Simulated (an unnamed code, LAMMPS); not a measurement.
# A frame of amorphous polyacrylonitrile (as short chains C14N4H18) from 360 K (108 atoms): where an added charge goes, part 2 of 4

Does an extra electron or hole in a frame of amorphous polyacrylonitrile (as short chains C14N4H18) from 360 K (108 atoms) stay spread out, or do the atoms trap it?

unnamed code; Kohn-Sham DFT, PBE+D4, PAW (set soft_2), plane waves.

The cell: 42 C, 12 N and 54 H. The network of contacts between molecules at the start is that of the classical potential that made the cell. Only the Γ point is sampled, in a cell whose shortest periodic width is 10 Å.

So far. Step 2 (Single point at the start): The r.m.s. force at the start is 0.96 eV/Å. Step 3 (Relaxation): The relaxation converged after 16 steps, 4.96 eV below its start, with a largest force component of 0.037 eV/Å.

### Step 4. Single point at the relaxed geometry

One more single point at the end of the walk gives the fuller output and checks the residual forces.

The input, input.yaml:

```yaml
crystal:
  lattice:
    - [10.34621, 0.0, 0.0]
    - [0.0, 10.34621, 0.0]
    - [0.0, 0.0, 10.34621]
  atoms:
    - { symbol: C, position: [0.66363, 0.23914, 0.15269] }
    - { symbol: C, position: [0.67741, 0.12174, 0.0651] }
    - { symbol: C, position: [0.62222, 0.99593, 0.12311] }
    - { symbol: C, position: [0.69142, 0.95854, 0.24012] }
    - { symbol: "N", position: [0.74721, 0.92718, 0.33255] }
    - { symbol: C, position: [0.6202, 0.88691, 0.02137] }
    [... 96 atom lines left out ...]
    - { symbol: H, position: [0.60807, 0.13512, 0.43384] }
    - { symbol: H, position: [0.70871, 0.24792, 0.51165] }
    - { symbol: H, position: [0.75407, 0.01072, 0.5429] }
    - { symbol: H, position: [0.52759, 0.01339, 0.73443] }
    - { symbol: H, position: [0.53626, 0.92661, 0.58569] }
    - { symbol: H, position: [0.64458, 0.88908, 0.71352] }
kpoints:
  mp_grid: { grid: [1, 1, 1] }
hamiltonian:
  xc: pbe
  dispersion: d4
scf:
  occupations: { method: fermi_dirac, width: 0.025 }
output:
  forces: true
  stress: true
  populations: intrinsic
  dos:
    method: { smearing: { sigma: 0.08 } }
    de: 0.1
    projected: { site_lists: { C: [C], H: [H], "N": ["N"] } }
  eigenvalues: true
  write_density: true
  write_potential: true
  volumetric_format: npy
```

On the command line:

```bash
dft run input.yaml --threads 4 --pin off --max-ram 8192MiB --backend cpu --events-out ev --progress --plain --runs-dir out
```

Numbers of over 12 decimals in the logs are rounded to 6 here.

Output:

```text
[...]
Crystal: 108 atoms, lattice volume = 1107.500 Å³
Basis set: ecut = 420 eV, 21631 PW (Γ), exchange–correlation on 144×144×144 points (8 copies of the dense FFT grid, shifted against one another)
Bands: 249, of which v1, the nominal top of the filled ones, is band 141 counted from 1 (140 counted from 0)
Symmetry: 1 space group operations
[...]
k-points: 1
[...]
SCF iter   1: F=—  HF=-16010.760835 eV  |F-HF|=—  |Δ(HF+E_count)|=         —  Δρ=4.54e-3  dr2=3.36e-1  ethr=1.77e-3  ⟨swp⟩=6.0  Hψ=1155  notcnv=0  defer=26
[...]
SCF iter  10: F=-16010.755940 eV  HF=-16010.755940 eV  |F-HF|=3.60e-8  |Δ(HF+E_count)|=   1.16e-8  Δρ=2.12e-6  dr2=6.05e-8  ethr=3.55e-11  ⟨swp⟩=17.0  Hψ=2082  notcnv=0
SCF 1 converged in 10 iterations: F = -16010.755940 eV  dr2 = 6.05e-8
[...]
WARN: The input density's exchange-correlation potential varies sharply where the density is thin. Do not read a vacuum level from v_tot or v_xc, or from such a field of the output density. On a cell that repeats whose density bears no net charge and no dipole along the vacuum's axis use v_es (v_loc + v_h of the components); [...]
SCF converged after 10 iterations
Free energy (F): -16010.755940 eV
[...]
Internal energy: -16010.755940 eV  (E = F + TS)
E sigma→0 (E₀):  -16010.755940 eV
Fermi energy:    1.258051 eV
[...]
--- Forces (eV/Å), atoms counted from 1 ---
  atom   1  C      0.00431164    -0.00959741    -0.00544717
  atom   2  C      0.00538070     0.01183772    -0.00265469
  atom   3  C     -0.00405968    -0.00838148     0.01577475
  atom   4  C     -0.00222349     0.01081085    -0.01564668
  atom   5  N      0.00267579    -0.00578458     0.00942107
  atom   6  C      0.00520473    -0.00856003    -0.00035423
  atom   7  C     -0.00587741    -0.00153821     0.00450491
  atom   8  C     -0.00011387     0.00385636     0.00507501
  atom   9  N      0.00009940    -0.00171677    -0.00349266
  atom  10  C      0.02210460     0.00105150    -0.00297568
  atom  11  C     -0.01887253    -0.00675074     0.00050300
  atom  12  C      0.02280622    -0.02246777    -0.01423372
  atom  13  N     -0.02507299     0.02877894     0.01440987
  atom  14  C      0.00251924     0.00575836    -0.00205217
[...]
atom 107  H     -0.00254279    -0.00110261    -0.00079069
  atom 108  H     -0.00068894     0.00041787    -0.00114255
  max |Σ_I F_I| component: 1.34e-4 eV/Å
--- Stress (GPa, compression-positive) ---
        0.036445       0.035582      -0.055980
        0.035582      -0.031943       0.011687
       -0.055980       0.011687       0.025322
  P = ⅓ Tr σ = 0.0099 GPa (0.099 kbar)
--- Band table (eV) ---
[...]
--- intrinsic populations: 108 sites ---
  site symbol       q [e]
     0      C      4.5166
     1      C      4.2974
     2      C      4.1862
[...]
107      H      0.8037
  spilling = 0.000000 (of n_electrons = 282.000000)
```

It took 9.6 s on 4 threads of AMD EPYC 7R43, shared host; peak memory 1.2 GiB; 36 s of CPU time.

The program notes that the exchange-correlation potential is rough where the density is thin.

The run gave:

```yaml
free_energy: -16010.7559 eV
free_energy_per_atom: -148.2477 eV/atom
scf_cycles: 10
pressure: 0.009942 GPa
r_m_s_force_component: 0.00634 eV/Å
longest_force: 0.0408 eV/Å
fermi_energy: 1.258 eV
spacing_of_highest_filled_and_lowest_empty_level: 6.245 eV
```

Intrinsic-atomic-orbital charges by element and coordination:

```csv
element,coordination,atoms,mean charge (e),spread,least,most
C,all,42,-0.166,0.228,-0.523,0.173
C,2,12,0.156,0.0112,0.131,0.173
C,4,30,-0.294,0.122,-0.523,-0.170
H,all,54,0.189,0.0171,0.155,0.227
N,all,12,-0.270,0.0176,-0.290,-0.230
```

Density of states as counts of states in windows of 1 eV (from the Fermi level), total and the larger projections:

```csv
from (eV),to (eV),total,C p,N p,H s
-10,-9,7.0,4.9,0.1,1.1
-9,-8,16.9,11.9,0.2,2.9
-8,-7,15.3,11.4,0.4,2.5
-7,-6,25.9,18.0,1.3,5.0
-6,-5,34.3,19.2,4.8,7.5
-5,-4,56.3,23.7,19.2,7.8
-4,-3,42.2,20.1,15.7,5.1
-3,2,0.0,0.0,0.0,0.0
2,3,0.1,0.0,0.0,0.0
3,4,40.1,17.2,13.6,3.7
4,5,20.9,7.0,4.1,3.9
```

The curve was stored every 0.10 eV, coarse against its broadening of 0.08 eV, so these counts are rough.

Between -19 and -10 eV lie 84 more states.

The levels nearest the highest filled one (over half full), pooled over k-points and spins:

```csv
level less the highest filled one (eV),occupation
-0.318,2
-0.282,2
-0.261,2
-0.182,2
-0.120,2
0,2
6.24,0
6.30,0
6.34,0
6.36,0
6.38,0
6.49,0
```

Valence density in the ac plane at fractional y = 0.122, with atoms of C and H and N within 0.2 Å of it. It is the smooth field of the valence electrons, not physical close to the nuclei.

Ten even steps from '0' (0.0 e/Å³) to '9' (3.6 e/Å³), each cell a mean:
```
00000000000000000132100000000
00000222000000000000000000000
00001475200000000000000000000
00001698300000000000000122100
00001365200000000000001366300
00000011000000000000013686300
00000000000000000000134653100
00001000000000000001234321000
00022000013210000012222100000
00012100014420000123311000000
00122100013320000134210000000
00133100002320001232100000000
01344100002420001231000000000
02343210001210001221000000000
24432100000000000000000000000
44420000000000000000000000002
54210000000000000000000000013
42100000000000000000000000024
21000000000000000000000000012
00000000000000000000000000000
00000000000000000012110000000
00000000000000000124431000000
00000000000000000135544200000
00000000000000000144322100000
```
Columns run along a (10.3 Å), rows up along c (10.3 Å). Atoms in or near the plane, at fractional coordinates: C at (0.68, 0.07), H at (0.62, 0.97), H at (0.78, 0.04), N at (0.22, 0.84), C at (0.04, 0.34), C at (0.78, 0.71), H at (0.39, 0.46), H at (0.61, 0.43).

Electrostatic potential energy in the ac plane at fractional y = 0.122, with atoms of C and H and N within 0.2 Å of it. With pseudopotentials it is smooth inside the atoms' cores, unlike the true potential.

Ten even steps from '0' (-42 eV) to '9' (6 eV), each cell a mean:
```
99999989999999999627899999999
99999878999999999889999999999
99998412799999999999999999999
99998100599999999999999977999
99999513799999999999998611699
99999989999999999999863101699
99999999999999999999720037899
99977999998899999998730058999
99854899984589999986566789999
99877899984478999875468999999
99877899984358998645789999999
98766899986578998645899999999
97302799996148998658999999999
87201789997469998238999999999
43446889999999999789999999998
00168999999999999999999999996
21379999999999999999999999986
57899999999999999999999999974
79999999999999999999999999986
99999999999999999999999999999
99999999999999999986689999999
99999999999999999840058899999
99999999999999999820033499999
99999999999999999753465699999
```
Columns run along a (10.3 Å; values clipped at the 3rd and 97th percentile), rows up along c (10.3 Å). Atoms in or near the plane, at fractional coordinates: C at (0.68, 0.07), H at (0.62, 0.97), H at (0.78, 0.04), N at (0.22, 0.84), C at (0.04, 0.34), C at (0.78, 0.71), H at (0.39, 0.46), H at (0.61, 0.43).

Filled and empty levels are parted by 6.24 eV (at Γ alone); a semilocal functional tends to put such gaps too low. In a disordered cell it changes from sample to sample, and tail or defect levels can set it. Mean intrinsic-atomic-orbital charges: C -0.17, H +0.19, N -0.27 e. The largest share in the top eV of filled states is C p (47 % of the projected weight), and in the lowest eV of empty states C p (47 % of the projected weight).

### Step 5. An extra electron, atoms held

The electron count changes by one with the atoms held: a vertical process, on a uniform background, with spin and a narrow Fermi–Dirac smearing. Its energy against the neutral cell hangs on the program's zero of potential.

The input, input.yaml:

```yaml
crystal:
  lattice:
    - [10.34621, 0.0, 0.0]
    - [0.0, 10.34621, 0.0]
    - [0.0, 0.0, 10.34621]
  atoms:
    [... the 108 atom lines of step 4 ...]
total_charge: -1
kpoints:
  mp_grid: { grid: [1, 1, 1] }
hamiltonian:
  xc: pbe
  dispersion: d4
scf:
  occupations: { method: fermi_dirac, width: 0.01 }
  lower_state_search: "off"
output:
  forces: true
  stress: true
  populations: true
  dos:
    method: { smearing: { sigma: 0.1 } }
    de: 0.1
    projected: { site_lists: { C: [C], H: [H], "N": ["N"] } }
  eigenvalues: true
  write_density: true
  write_potential: true
  volumetric_format: npy
magnetization:
  spin_polarized: true
  initial_magnetization: 1
```

Output:

```text
[...]
Crystal: 108 atoms, lattice volume = 1107.500 Å³
Basis set: ecut = 420 eV, 21631 PW (Γ), exchange–correlation on 144×144×144 points (8 copies of the dense FFT grid, shifted against one another)
Bands: 250, of which v1, the nominal top of the filled ones, is band 142 counted from 1 (141 counted from 0)
Symmetry: 1 space group operations
[...]
k-points: 1
[...]
Starting moments: Σ|m| = 1 μB on 108 of 108 sites
[...]
SCF iter   1: F=—  HF=-16062.548648 eV  |F-HF|=—  |Δ(HF+E_count)|=         —  Δρ=5.88e-2 (↑5.83e-2 ↓5.88e-2)  dr2=1.62e2  dr2_m=7.05e-2  M=1.000 μB ∫|m|=1.019 μB  β_m=1.00  ethr=3.10e-3  ⟨swp⟩=6.0  Hψ=2308  notcnv=0  defer=14
[...]
spin=Collinear: Resta preconditioning applied to the charge; magnetization (m = ρ↑ − ρ↓) channel mixes plain (no charge-response kernel on spin).
SCF iter   2: F=—  HF=-16027.507499 eV  |F-HF|=—  |Δ(HF+E_count)|=         —  Δρ=3.77e-2 (↑3.77e-2 ↓3.77e-2)  dr2=6.09e1  dr2_m=2.95e-2  M=0.804 μB ∫|m|=0.863 μB  β_m=0.30  ethr=3.10e-3  ⟨swp⟩=2.0  Hψ=867  notcnv=0  defer=193
[...]
spin=Collinear: Kerker preconditioning applied to the charge; magnetization (m = ρ↑ − ρ↓) channel mixes plain (no charge-response kernel on spin).
SCF iter   3: F=—  HF=-16018.075704 eV  |F-HF|=—  |Δ(HF+E_count)|=    9.43e0  Δρ=2.74e-2 (↑2.74e-2 ↓2.72e-2)  dr2=3.39e1  dr2_m=2.31e-2  M=0.748 μB ∫|m|=0.829 μB  β_m=0.30  ethr=3.10e-3  ⟨swp⟩=3.0  Hψ=712  notcnv=0  defer=190
[...]
SCF iter   9: F=—  HF=-16006.413788 eV  |F-HF|=—  |Δ(HF+E_count)|=   2.44e-2  Δρ=6.76e-4 (↑6.76e-4 ↓6.40e-4)  dr2=3.07e-2  dr2_m=8.93e-4  M=0.976 μB ∫|m|=1.014 μB  β_m=0.30  ethr=2.26e-5  ⟨swp⟩=4.5  Hψ=581  notcnv=0  defer=190
[...]
spin-set hold released at iteration 9 (site moments contracting): the magnetisation degrees of freedom join the quasi-Newton model from the next iteration; the mixer history was flushed
SCF iter  10: F=—  HF=-16006.419635 eV  |F-HF|=—  |Δ(HF+E_count)|=   5.85e-3  Δρ=5.62e-4 (↑5.62e-4 ↓4.87e-4)  dr2=2.39e-2  dr2_m=7.11e-4  M=0.979 μB ∫|m|=1.019 μB  β_m=0.51  ethr=1.09e-5  ⟨swp⟩=2.5  Hψ=469  notcnv=0  defer=190
[...]
SCF iter  23: F=-16006.436926 eV  HF=-16006.436926 eV  |F-HF|=2.37e-9  |Δ(HF+E_count)|=   1.16e-9  Δρ=3.32e-7 (↑3.32e-7 ↓1.29e-7)  dr2=4.16e-9  dr2_m=2.34e-10  M=0.975 μB ∫|m|=1.024 μB  ethr=5.32e-12  ⟨swp⟩=6.0  Hψ=1993  notcnv=0
SCF 1 converged in 23 iterations: F = -16006.436926 eV  dr2 = 4.16e-9
[...]
SCF converged after 23 iterations
Magnetization: 0.9750 μB (141.9875 up, 141.0125 down)
Absolute magnetization: 1.0250 μB (∫|ρ↑−ρ↓|, with the PAW one-centre terms)
[...]
Per-site moments (μB) at R_I (Å): [(0.00145494, 0.452579), (0.000369469, 0.452421), (-0.000840411, 0.455805), (0.011688, 0.479807), (0.012564, 0.479807), [...]
Free energy (F): -16006.436926 eV
[...]
Internal energy: -16006.427385 eV  (E = F + TS)
E sigma→0 (E₀):  -16006.432156 eV
Entropy (-TS):   -0.009541 eV (-0.088 meV/atom)
Fermi energy:    4.446811 eV
[...]
--- Forces (eV/Å), atoms counted from 1 ---
  atom   1  C      0.01692022    -0.02293533    -0.03694555
  atom   2  C     -0.01959184    -0.03825891    -0.01535625
  atom   3  C      0.08470127    -0.05739844     0.21002533
  atom   4  C     -0.38731828     0.37856035    -0.61492713
  atom   5  N      0.38065550    -0.29345756     0.67817486
  atom   6  C     -0.04978299    -0.05319541    -0.09494617
  atom   7  C     -0.00117534    -0.01659320    -0.11139328
  atom   8  C      0.14638303     0.12555829     0.24064978
  atom   9  N     -0.12111099    -0.10224831    -0.19053799
  atom  10  C      0.08700531    -0.02795221    -0.03843519
  atom  11  C     -0.23750525     0.31056177     0.09303379
  atom  12  C      0.61085071    -0.65489468    -0.33936536
  atom  13  N     -0.53758502     0.64574726     0.38767535
  atom  14  C      0.05252856     0.01571091    -0.01656369
[...]
atom 107  H     -0.00487917    -0.00723842    -0.00994823
  atom 108  H      0.00911754    -0.00975542    -0.00131045
  max |Σ_I F_I| component: 2.51e-5 eV/Å
--- Stress (GPa, compression-positive) ---
        0.096764      -0.039031       0.061023
       -0.039031      -0.015959      -0.028471
        0.061023      -0.028471       0.251208
  P = ⅓ Tr σ = 0.1107 GPa (1.107 kbar)
--- Band table (eV) ---
[...]
--- Löwdin populations: 108 sites ---
  site symbol       q [e]    m [muB]
     0      C      4.4626     0.0068
     1      C      4.2471     0.0024
     2      C      4.1401    -0.0002
[...]
107      H      0.7932     0.0009
  spilling = 0.012499 (of n_electrons = 283.000000)
```

The job ended after 25 s (4 threads; peak memory 1.8 GiB; 95 s of CPU time).

An extra electron, atoms held: the energy stands 4.32 eV above that of the reference, with a moment of 0.98 μB.

The levels nearest the highest filled one (over half full), pooled over k-points and spins:

```csv
level less the highest filled one (eV),occupation
-6.37,1
-6.33,1
-6.32,1
0,0.849
0.037,0.122
0.059,0.015
0.0615,0.012
0.0839,0.001
```

Spin density in the ac plane at fractional y = 0.122, with atoms of C and H and N within 0.2 Å of it.

Values in units of 1e-2 e/Å³, 13 rows by 16 columns, each cell a mean:
```
0.0 0.0 0.0 0.0 0.0 0.0 0.0 0.0 0.0 0.0 0.0 0.0 0.0 0.0 0.0 0.0
0.0 0.0 0.1 0.8 0.6 0.0 0.0 0.0 0.0 0.0 0.0 0.0 0.0 0.1 0.1 0.0
0.0 0.0 0.4 2.1 0.2 0.0 0.0 0.0 0.0 0.0 0.0 0.0 0.0 0.4 0.3 0.0
0.0 0.0 0.0 0.1 0.0 0.0 0.1 0.1 0.1 0.0 0.1 0.3 0.4 0.1 0.1 0.0
0.0 0.0 0.0 0.0 0.0 0.0 0.0 0.1 0.1 0.0 0.0 0.0 0.2 0.1 0.0 0.0
0.0 0.0 0.0 0.0 0.0 0.1 0.3 0.1 0.0 0.0 0.1 0.0 0.1 0.0 0.0 0.0
0.0 0.0 0.1 0.0 0.0 0.0 0.2 0.1 0.0 0.0 0.2 0.1 0.0 0.0 0.0 0.0
0.0 0.0 0.1 0.0 0.2 0.2 0.2 0.1 0.1 0.1 0.0 0.0 0.0 0.0 0.0 0.0
0.1 0.1 0.1 0.2 0.3 0.3 0.2 0.2 0.1 0.2 0.1 0.0 0.0 0.0 0.0 0.0
0.0 0.0 0.1 0.2 0.2 0.2 0.1 0.1 0.1 0.2 0.2 0.1 0.1 0.0 0.1 0.3
0.0 0.0 0.0 0.1 0.1 0.1 0.0 0.0 0.0 0.1 0.1 0.1 0.0 0.0 0.1 0.1
0.0 0.0 0.0 0.0 0.0 0.0 0.0 0.0 0.0 0.0 0.0 0.0 0.0 0.0 0.0 0.0
0.0 0.0 0.0 0.0 0.0 0.0 0.0 0.0 0.0 0.0 0.0 0.0 0.0 0.0 0.0 0.0
```
Columns run along a (10.3 Å), rows up along c (10.3 Å). Atoms in or near the plane, at fractional coordinates: C at (0.68, 0.07), H at (0.62, 0.97), H at (0.78, 0.04), N at (0.22, 0.84), C at (0.04, 0.34), C at (0.78, 0.71), H at (0.39, 0.46), H at (0.61, 0.43).

[end of part 2 of 4]

[Logs are printed without paths, hosts, clocks, repeated set-up lines and the standing remarks that a program may print on its own settings, such as how far it seeks lower states.]

[Hosts, paths, dates, database ids (printed as entryN), source tags and the programs' standing remarks are cut or masked in the printed files.]
